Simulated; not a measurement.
**V2N(OH)2 MXene monolayer in a perpendicular field**

Wanted: the out-of-plane response of the V2N(OH)2 MXene monolayer. A positive field points along +c.

Program: an electronic-structure code. Level of theory: plane-wave DFT, PBE-D3(BJ), built-in PAW (set soft_1); PAW set soft_1. Results are calculated unless marked as measured.

## Step 1: The starting structure

The cell holds 7 atoms: 2 H, 2 O, 2 V and 1 N. Cell: a = 2.941 Å, b = 2.941 Å, c = 44.032 Å, α = 90.0°, β = 90.0°, γ = 120.0°. Vacuum lies along c.

## Step 2: Relaxing the slab

The starting cell is a guess, so the in-plane lattice and the atoms are relaxed first, with the slab cut off from its images along the normal.

File input.yaml:

```yaml
crystal:
  lattice:
    - [2.940652, 0.0, 0.0]
    - [-1.470326, 2.5466793357, 0.0]
    - [0.0, 0.0, 44.0317308659]
  atoms:
    - { symbol: H, position: [0.3333333333, 0.6666666667, 0.4258292743] }
    - { symbol: O, position: [0.3333333333, 0.6666666667, 0.448085951] }
    - { symbol: V, position: [0.6666666667, 0.3333333333, 0.4736484823], spin: 2.0 }
    - { symbol: "N", position: [0.0, 0.0, 0.5] }
    - { symbol: V, position: [0.3333333333, 0.6666666667, 0.5263515177], spin: 2.0 }
    - { symbol: O, position: [0.6666666667, 0.3333333333, 0.551914049] }
    - { symbol: H, position: [0.6666666667, 0.3333333333, 0.5741707257] }
  periodic: [true, true, false]
magnetization:
  spin_polarized: true
kpoints:
  mp_grid: { grid: [12, 12, 1] }
hamiltonian:
  xc: pbe
  dispersion: d3bj
  pseudopotentials: { kind: paw, paw: { folder: soft_1 } }
scf:
  occupations: { method: fermi_dirac, width: 0.05 }
  convergence: { dr2_threshold: 1.0e-09 }
relax:
  f_tol: 0.004
  max_steps: 90
  cell: {}
output:
  write_potential: true
  write_density: true
  volumetric_format: npy
```

On the command line:

```
dft run input.yaml --threads 2 --pin off --max-ram 3072MiB --backend cpu --events-out ev --progress --plain --runs-dir out
```

Numbers of over 12 decimals in the logs are rounded to 6 here.

Output:

```text
Warning: relax.cell: scf.convergence.dr2_threshold = 1e-9 eV is looser than the 2.56130553055e-10 eV advised for a relaxation that steers and ends on the stress (1e-10 eV for each atom of the cell: 7, times the square of relax.cell.stress_2d_tol = 0.05 N/m over 16.5 Å (the atoms' height at the walk's start and 5 Å past either face), 3.024e-2 GPa, over a crystal's default 0.05). What an SCF threshold leaves in a stress goes as its square root, and in the free energy as the threshold itself, and one threshold admits the most on a small cell: [figures from the program's tests cut] Set scf.convergence.dr2_threshold to 2.56130553055e-10 eV or tighter. [rest of the remark cut]
Engine: dft, aarch64-unknown-linux-gnu
Pseudopotentials: kind: paw
Pseudopotential: H, paw, valence charge 1, recommended cutoff 420 eV (normal), soft_1/H.paw
Pseudopotential: O, paw, valence charge 6, recommended cutoff 420 eV (normal), soft_1/O.paw
Pseudopotential: V, paw, valence charge 13, recommended cutoff 420 eV (normal), soft_1/V.paw
Pseudopotential: N, paw, valence charge 5, recommended cutoff 420 eV (normal), soft_1/N.paw
Functional definition: PBE
  parameter kappa = 0.804
  parameter beta = 0.066725
  exchange = pbe_x(kappa = kappa, mu = beta*pi^2/3)
  correlation = pbe_c(beta = beta)
Crystal: 7 atoms, lattice volume = 329.749 Å³
Basis set: ecut = 420 eV, 6363 PW (Γ), exchange–correlation on 40×40×600 points (8 copies of the dense FFT grid, shifted against one another)
Bands: 32, of which v1, the nominal top of the filled ones, is band 23 counted from 1 (22 counted from 0)
Symmetry: 12 space group operations
Space group: P-3m1 (ITA 164), of the structure as read, at distance tolerance 6.9e-5 Å
Magnetic group: BNS 164.85 (UNI 1315), of the structure as read, at distance tolerance 6.9e-5 Å
k-points: 19 of 144
Non-local potential: H, projectors of the file, l = 0: 2, l = 1: 1
Non-local potential: O, projectors of the file, l = 0: 2, l = 1: 2, l = 2: 1
Non-local potential: V, projectors of the file, l = 0: 3, l = 1: 2, l = 2: 3, l = 3: 1
Non-local potential: N, projectors of the file, l = 0: 2, l = 1: 2, l = 2: 1
PAW form: soft (Blöchl's): semilocal exchange-correlation on the pseudo side does not see the compensation charge
PAW one-centre angular grid: H, 110 points (default); XC on 64 Gauss nodes
PAW one-centre angular grid: O, 110 points (default); XC on 64 Gauss nodes
PAW one-centre angular grid: V, 590 points (default); XC on 64 Gauss nodes
PAW one-centre angular grid: N, 110 points (default); XC on 64 Gauss nodes
Initial density: superposition of atomic densities (neutral atoms: chi_scale 0, normalization atom)
Starting moments: Σ|m| = 4 μB on 2 of 7 sites
Initial wavefunctions: pseudopotential atomic-orbital guess
Functional: x = pbe(κ = 0.804, μ = 0.219515), c = pbe(β = 0.066725)
SCF iter   1: F=—  HF=-7385.584917 eV  |F-HF|=—  |Δ(HF+E_count)|=         —  Δρ=4.18e-2 (↑4.18e-2 ↓3.54e-2)  dr2=2.52e1  dr2_m=4.14e-1  M=2.973 μB ∫|m|=3.030 μB  β_m=0.30  ethr=3.10e-3  ⟨swp⟩=20.8  Hψ=10459  notcnv=0
Mixer restart at iter 1: flushing history
preconditioner: auto → LDOS  [metal: Δε(μ)=0.039 eV  Ē_g=11.139 eV  σ=0.050 eV  W_gap=0.19  n_scr=26 (ndim 8)  ℏωp=10.2 eV  f_vac=0.791  D(μ)=3.40/eV (n_scr^D=18)]
spin=Collinear: LDOS preconditioning applied to the charge; magnetization (m = ρ↑ − ρ↓) channel mixes plain (no charge-response kernel on spin).
SCF iter   2: F=—  HF=-7380.672525 eV  |F-HF|=—  |Δ(HF+E_count)|=    4.91e0  Δρ=2.46e-2 (↑2.46e-2 ↓1.80e-2)  dr2=6.62e0  dr2_m=2.47e-1  M=2.832 μB ∫|m|=2.888 μB  β_m=0.41  ethr=3.10e-3  ⟨swp⟩=4.4  Hψ=2787  notcnv=0  defer=62
SCF iter   3: F=—  HF=-7380.019898 eV  |F-HF|=—  |Δ(HF+E_count)|=   6.53e-1  Δρ=1.75e-2 (↑1.75e-2 ↓6.90e-3)  dr2=1.40e1  dr2_m=1.50e-1  M=2.429 μB ∫|m|=2.606 μB  β_m=0.61  ethr=3.10e-3  ⟨swp⟩=7.2  Hψ=3651  notcnv=0  defer=70
SCF iter   4: F=—  HF=-7379.618857 eV  |F-HF|=—  |Δ(HF+E_count)|=   4.01e-1  Δρ=9.73e-3 (↑9.73e-3 ↓4.30e-3)  dr2=5.01e0  dr2_m=5.49e-2  M=2.373 μB ∫|m|=2.541 μB  β_m=0.65  ethr=3.10e-3  ⟨swp⟩=5.0  Hψ=2582  notcnv=0  defer=51
SCF iter   5: F=—  HF=-7379.762281 eV  |F-HF|=—  |Δ(HF+E_count)|=   1.43e-1  Δρ=9.95e-3 (↑9.95e-3 ↓3.02e-3)  dr2=4.53e1  dr2_m=4.84e-2  M=2.225 μB ∫|m|=2.390 μB  β_m=0.39  ethr=3.10e-3  ⟨swp⟩=5.6  Hψ=2892  notcnv=0  defer=51  recentre
SCF iter   6: F=—  HF=-7379.450657 eV  |F-HF|=—  |Δ(HF+E_count)|=   3.12e-1  Δρ=6.54e-3 (↑6.54e-3 ↓2.46e-3)  dr2=1.60e0  dr2_m=3.83e-2  M=2.266 μB ∫|m|=2.418 μB  β_m=0.35  ethr=3.10e-3  ⟨swp⟩=4.1  Hψ=2231  notcnv=0  defer=56
SCF iter   7: F=—  HF=-7379.454387 eV  |F-HF|=—  |Δ(HF+E_count)|=         —  Δρ=6.05e-3 (↑6.05e-3 ↓4.76e-3)  dr2=1.13e-1  dr2_m=8.55e-2  M=1.842 μB ∫|m|=1.938 μB  β_m=0.58  ethr=3.10e-3  ⟨swp⟩=3.8  Hψ=1909  notcnv=0  defer=52
SCF iter   8: F=—  HF=-7379.558611 eV  |F-HF|=—  |Δ(HF+E_count)|=   1.04e-1  Δρ=6.84e-3 (↑6.84e-3 ↓1.99e-3)  dr2=1.08e0  dr2_m=3.65e-2  M=1.884 μB ∫|m|=1.933 μB  β_m=0.58  ethr=2.52e-4  ⟨swp⟩=7.9  Hψ=3755  notcnv=0  defer=51
SCF iter   9: F=—  HF=-7379.450538 eV  |F-HF|=—  |Δ(HF+E_count)|=   1.08e-1  Δρ=1.79e-3 (↑8.55e-4 ↓1.79e-3)  dr2=1.08e-1  dr2_m=3.99e-3  M=1.840 μB ∫|m|=1.889 μB  β_m=0.55  ethr=2.52e-4  ⟨swp⟩=5.8  Hψ=2934  notcnv=0  defer=65
SCF iter  10: F=—  HF=-7379.443966 eV  |F-HF|=—  |Δ(HF+E_count)|=   6.57e-3  Δρ=8.97e-4 (↑4.91e-4 ↓8.97e-4)  dr2=4.46e-2  dr2_m=1.06e-3  M=1.802 μB ∫|m|=1.843 μB  β_m=0.78  ethr=2.41e-4  ⟨swp⟩=4.1  Hψ=1845  notcnv=0  defer=52
SCF iter  11: F=—  HF=-7379.445623 eV  |F-HF|=—  |Δ(HF+E_count)|=   1.66e-3  Δρ=4.32e-4 (↑1.76e-4 ↓4.32e-4)  dr2=1.45e-2  dr2_m=2.05e-4  M=1.784 μB ∫|m|=1.822 μB  β_m=0.81  ethr=9.90e-5  ⟨swp⟩=3.9  Hψ=2003  notcnv=0  defer=49
SCF iter  12: F=—  HF=-7379.445482 eV  |F-HF|=—  |Δ(HF+E_count)|=   1.41e-4  Δρ=1.82e-4 (↑1.82e-4 ↓1.46e-4)  dr2=1.00e-2  dr2_m=7.26e-5  M=1.774 μB ∫|m|=1.809 μB  β_m=0.91  ethr=3.22e-5  ⟨swp⟩=3.4  Hψ=1719  notcnv=0  defer=58
SCF iter  13: F=—  HF=-7379.445127 eV  |F-HF|=—  |Δ(HF+E_count)|=   3.55e-4  Δρ=7.72e-5 (↑7.72e-5 ↓6.67e-5)  dr2=9.89e-3  dr2_m=2.18e-6  M=1.776 μB ∫|m|=1.810 μB  β_m=0.39  ethr=2.22e-5  ⟨swp⟩=3.2  Hψ=1603  notcnv=0  defer=50
SCF iter  14: F=—  HF=-7379.440226 eV  |F-HF|=—  |Δ(HF+E_count)|=   4.90e-3  Δρ=1.12e-4 (↑1.12e-4 ↓8.79e-5)  dr2=3.84e-3  dr2_m=5.43e-6  M=1.791 μB ∫|m|=1.823 μB  β_m=0.98  ethr=2.20e-5  ⟨swp⟩=3.8  Hψ=1685  notcnv=0  defer=58
[...]
SCF iter   5: F=—  HF=-7380.030669 eV  |F-HF|=—  |Δ(HF+E_count)|=   1.39e-4  Δρ=7.29e-6 (↑7.28e-6 ↓7.29e-6)  dr2=1.20e-5  dr2_m=3.53e-13  M=-0.000 μB ∫|m|=0.000 μB  β_m=0.86  ethr=2.31e-8  ⟨swp⟩=2.3  Hψ=1500  notcnv=0  defer=2
SCF iter   6: F=—  HF=-7380.030841 eV  |F-HF|=—  |Δ(HF+E_count)|=   1.72e-4  Δρ=4.77e-6 (↑4.76e-6 ↓4.77e-6)  dr2=6.20e-6  dr2_m=1.09e-13  M=-0.000 μB ∫|m|=0.000 μB  β_m=0.93  ethr=2.31e-8  ⟨swp⟩=1.9  Hψ=1416  notcnv=0  defer=2
SCF iter   7: F=—  HF=-7380.030868 eV  |F-HF|=—  |Δ(HF+E_count)|=   2.74e-5  Δρ=2.55e-6 (↑2.55e-6 ↓2.55e-6)  dr2=2.08e-6  dr2_m=3.99e-14  M=-0.000 μB ∫|m|=0.000 μB  β_m=0.84  ethr=1.38e-8  ⟨swp⟩=2.0  Hψ=1394  notcnv=0  defer=2
SCF iter   8: F=—  HF=-7380.030869 eV  |F-HF|=—  |Δ(HF+E_count)|=   1.00e-6  Δρ=2.72e-6 (↑2.72e-6 ↓2.72e-6)  dr2=1.60e-6  dr2_m=7.74e-15  M=-0.000 μB ∫|m|=0.000 μB  β_m=0.92  ethr=4.63e-9  ⟨swp⟩=1.9  Hψ=1350  notcnv=0  defer=2
SCF iter   9: F=—  HF=-7380.030869 eV  |F-HF|=—  |Δ(HF+E_count)|=   6.18e-7  Δρ=2.29e-6 (↑2.29e-6 ↓2.29e-6)  dr2=1.12e-6  dr2_m=7.97e-15  M=-0.000 μB ∫|m|=0.000 μB  β_m=0.79  ethr=3.55e-9  ⟨swp⟩=1.6  Hψ=1294  notcnv=0  defer=2
SCF iter  10: F=—  HF=-7380.030868 eV  |F-HF|=—  |Δ(HF+E_count)|=   5.63e-7  Δρ=5.40e-7 (↑5.40e-7 ↓5.39e-7)  dr2=3.65e-8  dr2_m=1.92e-14  M=0.000 μB ∫|m|=0.000 μB  β_m=0.81  ethr=2.49e-9  ⟨swp⟩=1.9  Hψ=1350  notcnv=0  defer=2
SCF iter  11: F=—  HF=-7380.030872 eV  |F-HF|=—  |Δ(HF+E_count)|=   3.31e-6  Δρ=2.76e-7 (↑2.76e-7 ↓2.75e-7)  dr2=4.98e-9  dr2_m=5.67e-15  M=0.000 μB ∫|m|=0.000 μB  β_m=0.82  ethr=8.11e-11  ⟨swp⟩=3.0  Hψ=1791  notcnv=0  defer=2
SCF iter  12: F=—  HF=-7380.030872 eV  |F-HF|=—  |Δ(HF+E_count)|=   5.77e-7  Δρ=5.79e-8 (↑5.79e-8 ↓5.79e-8)  dr2=1.74e-10  dr2_m=5.32e-16  M=0.000 μB ∫|m|=0.000 μB  β_m=0.86  ethr=1.11e-11  ⟨swp⟩=2.9  Hψ=1826  notcnv=0  defer=2
iter 13 met the thresholds in force, and the SCF goes on: an eigenvalue changes by 0.11 meV, over its tolerance of 0.06 meV (output.eigenvalues, Limitations)
SCF iter  13: F=-7380.030872 eV  HF=-7380.030872 eV  |F-HF|=4.47e-9  |Δ(HF+E_count)|=   5.50e-8  Δρ=3.11e-8 (↑3.10e-8 ↓3.11e-8)  dr2=1.40e-10  dr2_m=4.47e-17  M=0.000 μB ∫|m|=0.000 μB  β_m=0.76  ethr=1.00e-12  ⟨swp⟩=12.0  Hψ=8194  notcnv=0
SCF iter  14: F=-7380.030872 eV  HF=-7380.030872 eV  |F-HF|=4.08e-10  |Δ(HF+E_count)|=   4.39e-9  Δρ=1.10e-8 (↑1.09e-8 ↓1.10e-8)  dr2=8.18e-12  dr2_m=1.91e-17  M=0.000 μB ∫|m|=0.000 μB  ethr=1.00e-12  ⟨swp⟩=6.7  Hψ=5680  notcnv=0
the starting moments were not kept: the SCF closed with an absolute magnetisation of 1.9e-8 μB, where they sum to 4 μB in size (2 sites). That is at most 0.1 of that sum. Measured as dr2_m measures the in/out step, that magnetisation stands 2.9e-17 eV from none, at or under the dr2_threshold of 1.0e-9 eV: it is no larger than a step whose dr2_m would equal this threshold.
SCF 13 converged in 14 iterations: F = -7380.030872 eV  dr2 = 8.18e-12
relax step  13: F+E_penalty+E_count = -7380.03087224 eV  Δ(F+E_penalty+E_count) = -6.005e-4 eV  max|allowed force component| = 2.440e-4 eV/Å  Δτ_max = 0.0000 Å  P = +0.014 N/m  Ω = 347.792 Å³  fix = [c, alpha, beta]  reactions: c +0.000 N/m  stress off target by 1.37e-2 N/m on what of the cell is left free  SCF on the basis re-selected at this cell (its energy is not comparable with the rows above)  (14 SCF iters)
basis re-selected at this cell: Δ(F+E_penalty+E_count) = -6.005e-4 eV, ΔP = +0.012 N/m vs the last step (what re-selecting the basis moved, of the pressure what is left beyond the Pulay correction that the steps carried, after the strain that the cell walked since its last selection, with what the two solves' SCF thresholds leave and, on support functions, any second-order correction that the steps lacked; it is no m [...]
WARN: The input density's exchange-correlation potential varies sharply where the density is thin. Do not read a vacuum level from v_tot or v_xc, or from such a field of the output density. On a cell that repeats whose density bears no net charge and no dipole along the vacuum's axis use v_es (v_loc + v_h of the components); under efield.dipole_correction with no amplitude use v_es + v_field, which holds any external [...]
SCF converged after 14 iterations
an eigenvalue changed by more than its tolerance at an iteration that met the thresholds in force, so the SCF went on 1 time: the last check found none over its tolerance
Magnetization: 0.0000 μB (22.5000 up, 22.5000 down)
Absolute magnetization: 0.0000 μB (∫|ρ↑−ρ↓|, with the PAW one-centre terms)
Spin contamination: 0.0000 ħ² per cell (⟨S²⟩ above its minimum at these occupations)
Per-site moments (μB) at R_I (Å): [(5.427118713388727e-11, 0.401184), (3.216920027841422e-10, 0.401184), (2.6851469335694326e-9, 0.820955), (-1.8862798249250394e-10, 0.820955), (2.6851469781985245e-9, 0.820955), (3.216919753271062e-10, 0.401184), (5.427117409828914e-11, 0.401184)]
Free energy (F): -7380.030872 eV
Harris-Foulkes:  -7380.030872 eV  (|F-HF|=4.08e-10)
Internal energy: -7380.000980 eV  (E = F + TS)
E sigma→0 (E₀):  -7380.015926 eV
Entropy (-TS):   -0.029892 eV (-4.270 meV/atom)
Fermi energy:    -2.135200 eV
--- Per-component energies (eV) ---
  E_band       = -1077.933931
  E_kinetic    = 1090.962614
  E_local      = -216934.039530  (includes V_loc(G=0)·N_el)
  E_nonlocal   = 306.545767
  E_hartree    = 107784.160688
  E_xc         = -450.629783
  E_vxc        = -572.392089  (∫ρ·V_xc dr)
  E_paw        = -2708.544071  (= ΣΔE_a)
  E_vpaw       = -537.333735  (= ΣTr[D̂ρ^β])
  E_aug_tail   = 0.002594  (compensation charges beyond the density's cutoff)
  E_ewald      = 103532.830009
  E_disp       = -1.289268  (pairwise vdW)
  E_smearing   = -0.029892  (= −TS)
  E_closure    = -0.000000  (closes the sum)
  Σ components = -7380.030872   (vs F -7380.030872, Δ=0.00e0)
--- Forces (eV/Å), atoms counted from 1 ---
  atom   1  H      0.00000000     0.00000000    -0.00015973
  atom   2  O      0.00000000     0.00000000     0.00024401
  atom   3  V      0.00000000    -0.00000000     0.00017050
  atom   4  N     -0.00000000     0.00000000     0.00000000
  atom   5  V     -0.00000000     0.00000000    -0.00017050
  atom   6  O      0.00000000    -0.00000000    -0.00024401
  atom   7  H      0.00000000    -0.00000000     0.00015973
  max |Σ_I F_I| component: 9.25e-18 eV/Å
--- 2D stress c σ (N/m, compression-positive) ---
        0.013720       0.000000      -0.000000
       -0.000000       0.013720      -0.000000
       -0.000000      -0.000000       0.000000
  P = ½ c Tr σ = 0.0137 N/m
--- Band table (eV; the first three rows and the last of 38) ---
  k-point 0 ↑: bands = [... 19 lower, -6.2365, -3.8162, -3.8162, -2.5393, -2.2698, -2.1783, -1.4465, -1.3047, ... 5 higher]
  k-point 1 ↑: bands = [... 19 lower, -6.3739, -3.8621, -3.6687, -2.5463, -2.1476, -2.0886, -1.4803, -1.3142, ... 5 higher]
  k-point 2 ↑: bands = [... 19 lower, -6.6672, -4.0913, -3.3216, -2.5245, -2.0640, -1.6338, -1.2991, -1.2568, ... 5 higher]
  k-point 18 ↓: bands = [... 19 lower, -7.4608, -3.1023, -3.1023, -2.8041, -1.2765, -1.2765, -0.5111, 0.3156, ... 5 higher]
  the weakly bound empty levels are not read free of the cell's end (no_gap_told)
--- Relaxed structure (11 steps of the walk, 10 accepted, 2 SCFs on fresh bases) ---
  F+E_penalty+E_count = -7380.03087224 eV   max|allowed force component| = 2.440e-4 eV/Å   (the final SCF, on the basis selected at the relaxed cell)
  cell:  # Å, volume = 347.7915 Å³
    - [3.020030, 0, 0]
    - [-1.510015, 2.615423, 0]
    - [0, 0, 44.0317308659]
  atoms:
    - { symbol: H, position: [0.333333, 0.666667, 0.428075] }
    - { symbol: O, position: [0.333333, 0.666667, 0.450163] }
    - { symbol: V, position: [0.666667, 0.333333, 0.478208] }
    - { symbol: N, position: [0, 0, 0.5] }
    - { symbol: V, position: [0.333333, 0.666667, 0.521792] }
    - { symbol: O, position: [0.666667, 0.333333, 0.549837] }
    - { symbol: H, position: [0.666667, 0.333333, 0.571925] }
```

Wall time 3.4 min (2 threads of Arm Neoverse V2, shared host); peak memory 0.83 GiB.

Step by step:

```tsv
step	energy less that of the first step (eV)	largest force component (eV/Å)	volume (Å³)
1	0.0000	2.3625	329.75
2	-0.1949	1.6068	327.63
3	-0.3659	2.2410	329.28
4	-0.4992	1.0650	336.86
5	-0.5750	0.1841	346.03
6	-0.5773	0.0660	347.07
7	-0.5776	0.0175	346.93
8	-0.5776	0.0282	346.93
9	-0.5777	0.0002	346.92
10*	-0.5935	0.0027	346.92
11	-0.5933	0.0041	347.56
12	-0.5932	0.0003	347.79
13*	-0.5938	0.0002	347.79
```

Relaxation steps marked * repeat the geometry before them on a plane-wave basis chosen anew for their cell, so energy and pressure can jump there. Relaxation step 8 was tried and not accepted.

Forces are held to the 12 operations that the run works with; a distortion that breaks them can't arise in this run.

```tsv
cell as run	before	after	change
a (Å)	2.941	3.020	+2.7 %
b (Å)	2.941	3.020	+2.7 %
```

The atoms that moved most (Å, along periodic axes as changes of fractional coordinates times the final cell, across vacuum about the mean position):

```tsv
atom	dx	dy	dz	length
V3	0.000	0.000	0.201	0.201
V5	0.000	0.000	-0.201	0.201
H1	0.000	0.000	0.099	0.099
H7	0.000	0.000	-0.099	0.099
O2	0.000	0.000	0.091	0.091
O6	0.000	0.000	-0.091	0.091
```

Final coordinates:

```cif
data_structure
_symmetry_space_group_name_H-M 'P 1'
_symmetry_Int_Tables_number 1
_cell_length_a 3.0200
_cell_length_b 3.0200
_cell_length_c 44.0317
_cell_angle_alpha 90.000
_cell_angle_beta 90.000
_cell_angle_gamma 120.000
_cell_volume 347.79
loop_
_atom_site_label
_atom_site_type_symbol
_atom_site_fract_x
_atom_site_fract_y
_atom_site_fract_z
_atom_site_occupancy
H1 H 0.33333 0.66667 0.42807 1
O2 O 0.33333 0.66667 0.45016 1
V3 V 0.66667 0.33333 0.47821 1
N4 N 0.00000 0.00000 0.50000 1
V5 V 0.33333 0.66667 0.52179 1
O6 O 0.66667 0.33333 0.54984 1
H7 H 0.66667 0.33333 0.57193 1
```

This step gave:

| Property | Result |
| --- | --- |
| energy at zero smearing | -7380.0159 eV |

The lattice constant a goes from 2.941 to 3.020 Å.

(Continued in part 2 of 2.)

[Logs are printed without paths, hosts, clocks, repeated set-up lines and the standing remarks that a program may print on its own settings, such as how far it seeks lower states.]

[Hosts, paths, dates, database ids (printed as entryN), source tags and the programs' standing remarks are cut or masked in the printed files.]

[Maps of the electrostatic potential energy from the program leave out the sawtooth potential of an applied field or a dipole correction, so their vacuum need not be flat; planar profiles and work functions include it.]
